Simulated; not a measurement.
# Simulated STM of Ag(110)-(2x1)-S, hollow site, part 4 of 4

What would an STM show on Ag(110)-(2x1)-S, hollow site at several biases?

Plane-wave DFT, PBE-D3(BJ), built-in PAW (the session's first sound run).

So far, work function, upper face (eV): step 2 (relaxing the slab, PBE D3(BJ)) 5.31; step 3 (images and spectra, PBE D3(BJ)) 5.32; step 4 (another functional: hamiltonian.xc = "lda") 5.64; step 5 (another functional: hamiltonian.xc = "rpbe") 5.19.

### Step 6. The same run with other settings

This step: plane-wave DFT, PBE-D3(BJ), built-in PAW; Tersoff-Hamann images.

A run with a changed input: it repeats the earlier run that gave the images with kpoints.mp_grid.grid from [14, 10, 1] to [4, 3, 1]; its output block differs too.

File input.yaml:

```yaml
crystal:
  lattice:
    - [4.09, 0.0, 0.0]
    - [0.0, 5.7841334701, 0.0]
    - [0.0, 0.0, 23.2841334701]
  atoms:
    - { symbol: Ag, position: [0.0, 0.0, 0.3650554577] }
    - { symbol: Ag, position: [0.0, 0.5, 0.3650554577] }
    - { symbol: Ag, position: [0.5, 0.25, 0.4271592662] }
    - { symbol: Ag, position: [0.5, 0.75, 0.4271592662] }
    - { symbol: Ag, position: [0.0, -0.0043413199, 0.4899995744] }
    - { symbol: Ag, position: [0.0, 0.5043413199, 0.4899995744] }
    - { symbol: Ag, position: [0.5, 0.25, 0.5471019073] }
    - { symbol: Ag, position: [0.5, 0.75, 0.5547690555] }
    - { symbol: Ag, position: [0.0, -0.0031383144, 0.6161783811] }
    - { symbol: Ag, position: [0.0, 0.5031383144, 0.6161783811] }
    - { symbol: S, position: [0.5, 0.25, 0.6541886394] }
kpoints:
  mp_grid: { grid: [4, 3, 1] }
hamiltonian:
  xc: pbe
  dispersion: d3bj
scf:
  occupations: { method: fermi_dirac, width: 0.05 }
  convergence: { dr2_threshold: 1.0e-09 }
  n_extra_bands: 23
efield:
  axis: 3
  dipole_correction: true
  ramp_position: 0.97
  ramp_width: 0.06
output:
  band_densities: [{ e_range: [-0.4, 0] }, { e_range: [0, 0.4] }]
  write_potential: true
  write_density: true
  volumetric_format: npy
```

On the command line:

```sh
dft run input.yaml --threads 4 --pin off --max-ram 6144MiB --backend cpu --events-out ev --progress --plain --runs-dir out
```

Numbers of over 12 decimals in the logs are rounded to 6 here.

What it wrote:

```text
[...]
Crystal: 11 atoms, lattice volume = 550.835 Å³
Basis set: ecut = 420 eV, 10779 PW (Γ)
Bands: 121, of which v1, the nominal top of the filled ones, is band 98 counted from 1 (97 counted from 0)
Symmetry: 4 space group operations
[...]
k-points: 6 of 12
[...]
SCF iter   1: F=—  HF=-76809.964017 eV  |F-HF|=—  |Δ(HF+E_count)|=         —  Δρ=1.80e-3  dr2=1.79e-1  ethr=1.77e-3  p=-0.192 e·Å  D=-6.29e-2 V/Å  ΔV_dip=1.47 eV  dr2_dipole=8.25e-2  V_vac-E_F(+/−)=5.45/3.98 eV  ⟨swp⟩=7.2  Hψ=3031  notcnv=0  defer=32
[...]
SCF iter  10: F=-76809.965479 eV  HF=-76809.965479 eV  |F-HF|=5.38e-10  |Δ(HF+E_count)|=   3.16e-9  Δρ=1.88e-7  dr2=2.51e-10  ethr=1.00e-12  p=-0.149 e·Å  D=-4.89e-2 V/Å  ΔV_dip=1.14 eV  dr2_dipole=2.89e-11  V_vac-E_F(+/−)=5.36/4.22 eV  ⟨swp⟩=17.0  Hψ=3176  notcnv=0
SCF 1 converged in 10 iterations: F = -76809.965479 eV  dr2 = 2.51e-10
[...]
SCF converged after 10 iterations
Free energy (F): -76809.965479 eV
[...]
Internal energy: -76809.943993 eV  (E = F + TS)
E sigma→0 (E₀):  -76809.954736 eV
Entropy (-TS):   -0.021486 eV (-1.953 meV/atom)
Fermi energy:    2.450799 eV
Dipole field:    D = -0.048926 V/Å  (p = -0.148935 e·Å, saw-weighted, corrected)
Work function:   Φ+ = 5.3614 eV   Φ− = 4.2222 eV
[...]
--- Band table (eV; the first three rows and the last of 6) ---
  k-point 0: bands = [... 94 lower, 1.2195, 1.6882, 1.8651, 2.4075, 2.4454, 3.4944, 3.6564, 3.9394, ... 19 higher]
  k-point 1: bands = [... 94 lower, 0.0160, 1.0014, 1.6377, 2.2191, 2.6758, 4.1670, 4.4425, 5.9415, ... 19 higher]
  k-point 2: bands = [... 94 lower, 1.1852, 1.2661, 2.0938, 2.7607, 2.8941, 2.9666, 4.0039, 4.5528, ... 19 higher]
  k-point 5: bands = [... 94 lower, 0.8026, 1.1822, 1.4982, 2.1052, 2.2728, 2.9833, 3.2768, 4.4000, ... 19 higher]
--- Band densities, each state counted as filled ---
  window                                       electrons  max residual (eV)  cut levels
  e_range: [-0.4, 0]                            2.500000             3.1e-6           0
  e_range: [0, 0.4]                             0.666667             1.6e-5           0
```

It took 15 s on 4 threads of Arm Neoverse V1, shared host; peak memory 1.6 GiB; 59 s of CPU time.

| quantity | this run | earlier run | difference |
| --- | --- | --- | --- |
| work function, upper face (eV) | 5.361 | 5.324 | 0.038 |
| work function, lower face (eV) | 4.222 | 4.168 | 0.054 |
| dipole along the normal (e·Å) | -0.1489 | -0.1511 | 0.0021 |
| decay constant at -0.4 V (Å⁻¹) | 1.294 | 1.302 | -0.0076 |
| corrugation at -0.4 V, setpoint from 3.5 Å (Å) | 0.6262 | 0.6763 | -0.050 |
| decay constant at +0.4 V (Å⁻¹) | 1.208 | 1.206 | 0.0017 |
| corrugation at +0.4 V, setpoint from 3.5 Å (Å) | 0.8935 | 0.6684 | 0.23 |

What moves beyond 0.01 in its unit (for the dipole 0.5 % and 5e-5 e·Å, for corrugations under 0.1 Å a tenth of their size): corrugation at +0.4 V, setpoint from 3.5 Å (+0.225 Å), work function, lower face (+0.054 eV), corrugation at -0.4 V, setpoint from 3.5 Å (-0.0501 Å), work function, upper face (+0.0377 eV) and dipole along the normal (+0.00214 e·Å).

The change shows in the results, which are not taken further.

### Step 7. A changed input

This step: plane-wave DFT, PBE-D3(BJ), built-in PAW; Tersoff-Hamann images, but for the change named below.

Another changed input: it repeats the earlier run that gave the images with scf.lower_state_search to light, basis.ecutrho_ratio to 12 and magnetization to spin_polarized: true; its output block differs too.

File input.yaml:

```yaml
crystal:
  lattice:
    - [4.09, 0.0, 0.0]
    - [0.0, 5.7841334701, 0.0]
    - [0.0, 0.0, 23.2841334701]
  atoms:
    - { symbol: Ag, position: [0.0, 0.0, 0.3650554577], spin: 0.2 }
    - { symbol: Ag, position: [0.0, 0.5, 0.3650554577], spin: 0.2 }
    - { symbol: Ag, position: [0.5, 0.25, 0.4271592662], spin: 0.2 }
    - { symbol: Ag, position: [0.5, 0.75, 0.4271592662], spin: 0.2 }
    - { symbol: Ag, position: [0.0, -0.0043413199, 0.4899995744], spin: 0.2 }
    - { symbol: Ag, position: [0.0, 0.5043413199, 0.4899995744], spin: 0.2 }
    - { symbol: Ag, position: [0.5, 0.25, 0.5471019073], spin: 0.2 }
    - { symbol: Ag, position: [0.5, 0.75, 0.5547690555], spin: 0.2 }
    - { symbol: Ag, position: [0.0, -0.0031383144, 0.6161783811], spin: 0.2 }
    - { symbol: Ag, position: [0.0, 0.5031383144, 0.6161783811], spin: 0.2 }
    - { symbol: S, position: [0.5, 0.25, 0.6541886394], spin: 0.2 }
kpoints:
  mp_grid: { grid: [14, 10, 1] }
hamiltonian:
  xc: pbe
  dispersion: d3bj
scf:
  occupations: { method: fermi_dirac, width: 0.05 }
  convergence: { dr2_threshold: 1.0e-09 }
  n_extra_bands: 23
  lower_state_search: light
efield:
  axis: 3
  dipole_correction: true
  ramp_position: 0.97
  ramp_width: 0.06
output:
  band_densities: [{ e_range: [-0.4, 0] }, { e_range: [0, 0.4] }]
  write_potential: true
  write_density: true
  volumetric_format: npy
basis:
  ecutrho_ratio: 12
magnetization:
  spin_polarized: true
```

What it wrote:

```text
[...]
Crystal: 11 atoms, lattice volume = 550.835 Å³
Basis set: ecut = 420 eV, 10779 PW (Γ)
Bands: 121, of which v1, the nominal top of the filled ones, is band 98 counted from 1 (97 counted from 0)
Symmetry: 4 space group operations
k-points: 48 of 140
[...]
Starting moments: Σ|m| = 2.2 μB on 11 of 11 sites
[...]
SCF iter   1: F=—  HF=-76812.804168 eV  |F-HF|=—  |Δ(HF+E_count)|=         —  Δρ=2.49e-2 (↑2.49e-2 ↓1.36e-2)  dr2=1.24e1  dr2_m=2.85e-1  M=0.110 μB ∫|m|=0.190 μB  β_m=0.30  ethr=3.10e-3  p=0.000 e·Å  D=1.50e-9 V/Å  ΔV_dip=-0.00 eV  dr2_dipole=1.42e0  V_vac-E_F(+/−)=4.77/4.77 eV  ⟨swp⟩=7.6  Hψ=49751  notcnv=0  defer=425
[...]
spin=Collinear: LDOS preconditioning applied to the charge; magnetization (m = ρ↑ − ρ↓) channel mixes plain (no charge-response kernel on spin).
SCF iter   2: F=—  HF=-76810.466791 eV  |F-HF|=—  |Δ(HF+E_count)|=    2.34e0  Δρ=1.05e-2 (↑1.05e-2 ↓6.54e-3)  dr2=2.36e0  dr2_m=1.50e-1  M=0.075 μB ∫|m|=0.141 μB  β_m=0.30  ethr=3.10e-3  p=-0.069 e·Å  D=-2.27e-2 V/Å  ΔV_dip=0.53 eV  dr2_dipole=4.34e-1  V_vac-E_F(+/−)=5.11/4.58 eV  ⟨swp⟩=2.0  Hψ=19375  notcnv=0  defer=1481  κ⁻¹=1.0e0(r=1)
[...]
SCF iter   7: F=—  HF=-76810.098865 eV  |F-HF|=—  |Δ(HF+E_count)|=   1.64e-3  Δρ=1.09e-3 (↑1.08e-3 ↓1.09e-3)  dr2=1.24e-4  dr2_m=5.95e-3  M=0.014 μB ∫|m|=0.039 μB  β_m=0.31  ethr=1.94e-7  p=-0.152 e·Å  D=-4.98e-2 V/Å  ΔV_dip=1.16 eV  dr2_dipole=3.48e-5  V_vac-E_F(+/−)=5.33/4.17 eV  ⟨swp⟩=2.0  Hψ=15717  notcnv=0  defer=1493
[...]
spin-set hold released at iteration 7 (site moments contracting): the magnetisation degrees of freedom join the quasi-Newton model from the next iteration; the mixer history was flushed
SCF iter   8: F=—  HF=-76810.099605 eV  |F-HF|=—  |Δ(HF+E_count)|=   7.40e-4  Δρ=7.75e-4 (↑7.75e-4 ↓7.73e-4)  dr2=4.40e-5  dr2_m=3.02e-3  M=0.009 μB ∫|m|=0.030 μB  β_m=0.65  ethr=6.31e-8  p=-0.151 e·Å  D=-4.97e-2 V/Å  ΔV_dip=1.16 eV  dr2_dipole=1.02e-5  V_vac-E_F(+/−)=5.33/4.17 eV  ⟨swp⟩=2.0  Hψ=15530  notcnv=0  defer=1493
density mixer auto → msr1: a metal under ldos (density of states about μ 0.43 of a free-electron gas's, 118 screened modes)
SCF iter   9: F=—  HF=-76810.100397 eV  |F-HF|=—  |Δ(HF+E_count)|=   7.93e-4  Δρ=3.32e-5 (↑3.13e-5 ↓3.32e-5)  dr2=1.61e-5  dr2_m=2.36e-6  M=-0.000 μB ∫|m|=0.004 μB  β_m=0.59  ethr=2.25e-8  p=-0.151 e·Å  D=-4.97e-2 V/Å  ΔV_dip=1.16 eV  dr2_dipole=1.76e-6  V_vac-E_F(+/−)=5.32/4.17 eV  ⟨swp⟩=3.2  Hψ=23247  notcnv=0  defer=1493
[...]
SCF iter  15: F=-76810.100129 eV  HF=-76810.100129 eV  |F-HF|=2.91e-11  |Δ(HF+E_count)|=  1.31e-10  Δρ=7.41e-8 (↑6.04e-8 ↓7.41e-8)  dr2=6.05e-11  dr2_m=9.12e-12  M=0.000 μB ∫|m|=0.000 μB  ethr=1.00e-12  p=-0.151 e·Å  D=-4.96e-2 V/Å  ΔV_dip=1.16 eV  dr2_dipole=1.33e-13  V_vac-E_F(+/−)=5.32/4.17 eV  ⟨swp⟩=1.0  Hψ=27801  notcnv=0
SCF 1 converged in 15 iterations: F = -76810.100129 eV  dr2 = 6.05e-11
[...]
WARN: the starting moments were not kept: the SCF closed with an absolute magnetisation of 6.7e-6 μB, where they sum to 2.2 μB in size (11 sites). That is at most 0.1 of that sum. Measured as dr2_m measures the in/out step, that magnetisation stands 1.4e-12 eV from none, at or under the dr2_threshold of 1.0e-9 eV: it is no larger than a step whose dr2_m would equal this threshold. The system may hold no moment; this  [...]
WARN: The input density's exchange-correlation potential varies sharply where the density is thin. Do not read a vacuum level from v_tot or v_xc, or from such a field of the output density. On a cell that repeats whose density bears no net charge and no dipole along the vacuum's axis use v_es (v_loc + v_h of the components); under efield.dipole_correction with no amplitude use v_es + v_field, which holds any external [...]
SCF converged after 15 iterations
an eigenvalue changed by more than its tolerance at an iteration that met the thresholds in force, so the SCF went on 1 time: the last check found none over its tolerance
Magnetization: 0.0000 μB (98.0000 up, 98.0000 down)
Absolute magnetization: 0.0000 μB (∫|ρ↑−ρ↓|, with the PAW one-centre terms)
[...]
Per-site moments (μB) at R_I (Å): [(-2.0267035951365172e-8, 1.192978), (-2.026703585641625e-8, 1.192978), (-2.5996791249812612e-8, 1.152014), (2.7172580471112452e-8, 1.191400), (-3.295057831049666e-8, 1.172261), (-3.2950578261990566e-8, 1.172261), (-5.349476735213324e-8, 1.028536), (-2.1500009929502742e-8, 1.185920), (-6.799740643983065e-8, 1.099849), (-6.79974064114896e-8, 1.099849), (8.813899503995805e-7, 1.028536)]
Free energy (F): -76810.100129 eV
[...]
Internal energy: -76810.079543 eV  (E = F + TS)
E sigma→0 (E₀):  -76810.089836 eV
Entropy (-TS):   -0.020586 eV (-1.871 meV/atom)
Fermi energy:    2.489692 eV
Dipole field:    D = -0.049633 V/Å  (p = -0.151089 e·Å, saw-weighted, corrected)
Work function:   Φ+ = 5.3239 eV   Φ− = 4.1682 eV
[...]
--- Band table (eV; the first three rows and the last of 96) ---
  k-point 0 ↑: bands = [... 94 lower, 1.2124, 1.6847, 1.8648, 2.4365, 2.4775, 3.5026, 3.6600, 3.9531, ... 19 higher]
  k-point 1 ↑: bands = [... 94 lower, 1.1059, 1.4902, 1.8817, 1.9155, 2.9732, 3.4563, 3.7593, 4.4295, ... 19 higher]
  k-point 2 ↑: bands = [... 94 lower, 0.7618, 1.1089, 1.8844, 2.0388, 2.5983, 3.9217, 4.4404, 4.7450, ... 19 higher]
  k-point 47 ↓: bands = [... 94 lower, 0.8925, 1.3129, 1.5868, 1.6587, 2.0713, 3.1013, 3.6671, 3.8688, ... 19 higher]
--- Band densities, each state counted as filled ---
  window                                       electrons  max residual (eV)  cut levels
  e_range: [-0.4, 0]                 0.621429 + 0.621429             9.1e-7           0
  e_range: [0, 0.4]                  0.564286 + 0.564286             4.1e-6           0
```

Wall time 5.2 min (4 threads); peak memory 4.9 GiB; 21 min of CPU time.

Numbers from this step:

| Property | Result |
| --- | --- |
| energy at zero smearing | -76810.0898 eV |
| work function, upper face | 5.324 eV |
| work function, lower face | 4.168 eV |
| dipole along the normal | -0.1511 e·Å |
| decay constant at -0.4 V | 1.301 Å⁻¹ |
| corrugation at -0.4 V, setpoint from 3.5 Å, polarised tip | 0.6772 Å |
| decay constant at +0.4 V | 1.205 Å⁻¹ |
| corrugation at +0.4 V, setpoint from 3.5 Å, polarised tip | 0.6702 Å |
| step between the vacuum levels | 1.156 eV |

Tip height over the top atom over a1 and a2. Constant current at the density 2.732e-06 e/Å^3, sample bias -0.4 V.

Ten even steps from '_' (3.12 Å) to '@' (3.80 Å):
```
::::::------====++++++++++++++++++====------::::
......::::::----==================----::::::....
............::::::::----------::::::::..........
__________..............................________
________________________________________________
________________________________________________
________________________________________________
__________..............................________
............::::::::----------::::::::..........
......::::::----==================----::::::....
::::::------====++++++++++++++++++====------::::
--------====++++******************++++====------
----====++++****##################****++++====--
======++++**######%%%%%%%%%%%%%%######**++++====
====++++****##%%%%%%@@@@@@@@@@%%%%%%##****++++==
==++++****####%%%%@@@@@@@@@@@@@@%%%%####****++++
++++++****##%%%%@@@@@@@@@@@@@@@@@@%%%%##****++++
++++++****##%%%%@@@@@@@@@@@@@@@@@@%%%%##****++++
++++++****##%%%%@@@@@@@@@@@@@@@@@@%%%%##****++++
==++++****####%%%%@@@@@@@@@@@@@@%%%%####****++++
====++++****##%%%%%%@@@@@@@@@@%%%%%%##****++++==
======++++**######%%%%%%%%%%%%%%######**++++====
----====++++****##################****++++====--
--------====++++******************++++====------
```
Columns: a1 from 0 to 0.958; rows upwards: a2 from 0 to 0.958.

Tip height over the top atom over a1 and a2. Constant current at the density 5.772e-06 e/Å^3, sample bias +0.4 V.

Ten even steps from '_' (3.10 Å) to '@' (3.77 Å):
```
----============++++++++++++++++++============--
----------------------======--------------------
::::::::::::::::::::::::::::::::::::::::::::::::
::::::......................................::::
..............______________________............
............__________________________..........
..............______________________............
::::::......................................::::
::::::::::::::::::::::::::::::::::::::::::::::::
----------------------======--------------------
----============++++++++++++++++++============--
========++++++++******************++++++++======
++++++++++******##################******++++++++
++++******########%%%%%%%%%%%%%%########******++
********######%%%%%%@@@@@@@@@@%%%%%%######******
******####%%%%%%@@@@@@@@@@@@@@@@@@%%%%%%####****
**########%%%%@@@@@@@@@@@@@@@@@@@@@@%%%%########
##########%%%%@@@@@@@@@@@@@@@@@@@@@@%%%%########
**########%%%%@@@@@@@@@@@@@@@@@@@@@@%%%%########
******####%%%%%%@@@@@@@@@@@@@@@@@@%%%%%%####****
********######%%%%%%@@@@@@@@@@%%%%%%######******
++++******########%%%%%%%%%%%%%%########******++
++++++++++******##################******++++++++
========++++++++******************++++++++======
```
Columns: a1 from 0 to 0.958; rows upwards: a2 from 0 to 0.958.

| quantity | this run | earlier run | difference |
| --- | --- | --- | --- |
| work function, upper face (eV) | 5.324 | 5.324 | 1.4e-4 |
| work function, lower face (eV) | 4.168 | 4.168 | -5.4e-6 |
| dipole along the normal (e·Å) | -0.1511 | -0.1511 | -1.7e-5 |
| decay constant at -0.4 V (Å⁻¹) | 1.301 | 1.302 | -8.2e-4 |
| corrugation at -0.4 V, setpoint from 3.5 Å (Å) | 0.6772 | 0.6763 | 9.2e-4 |
| decay constant at +0.4 V (Å⁻¹) | 1.205 | 1.206 | -8.3e-4 |
| corrugation at +0.4 V, setpoint from 3.5 Å (Å) | 0.6702 | 0.6684 | 0.0018 |

Nothing in the table moves by 0.01 in its unit (for the dipole 0.5 % and 5e-5 e·Å). The run took 15 SCF cycles against 10.

### Step 8. Outcome

```
work function                                                          : 5.32 eV
filled states, sample bias -0.05 V, setpoint the mean density at 3.5 Å : corrugation 0.73 Å, highest over S
filled states, sample bias -0.4 V, setpoint the mean density at 3.5 Å  : corrugation 0.68 Å, highest over S
filled states, sample bias -1.2 V, setpoint the mean density at 3.5 Å  : corrugation 0.82 Å, highest over S
empty states, sample bias +0.05 V, setpoint the mean density at 3.5 Å  : corrugation 0.26 Å, highest over S
empty states, sample bias +0.4 V, setpoint the mean density at 3.5 Å   : corrugation 0.67 Å, highest over S
empty states, sample bias +1.2 V, setpoint the mean density at 3.5 Å   : corrugation 0.58 Å, highest over S
```

What this shows: The bright spots lie over S in the filled states and over S in the empty states, with corrugations from 0.26 to 0.82 Å. Between 3 and 5 Å the density falls as exp(−2κz) with κ from 1.19 to 1.34 Å⁻¹, so the current drops by a factor of 11 to 15 per ångström. Windows of 0.1 eV or less hold few states of the mesh, so their images are sensitive to sampling. The Tersoff-Hamann model takes an s-wave tip and leaves out forces between tip and sample. The in-plane cell was held at the value typed in, not relaxed. Spin-orbit coupling is left out, which matters for the bands of elements this heavy.

[Logs are printed without paths, hosts, clocks, repeated set-up lines and the standing remarks that a program may print on its own settings, such as how far it seeks lower states.]

[Hosts, paths, dates, database ids (printed as entryN), source tags and the programs' standing remarks are cut or masked in the printed files.]
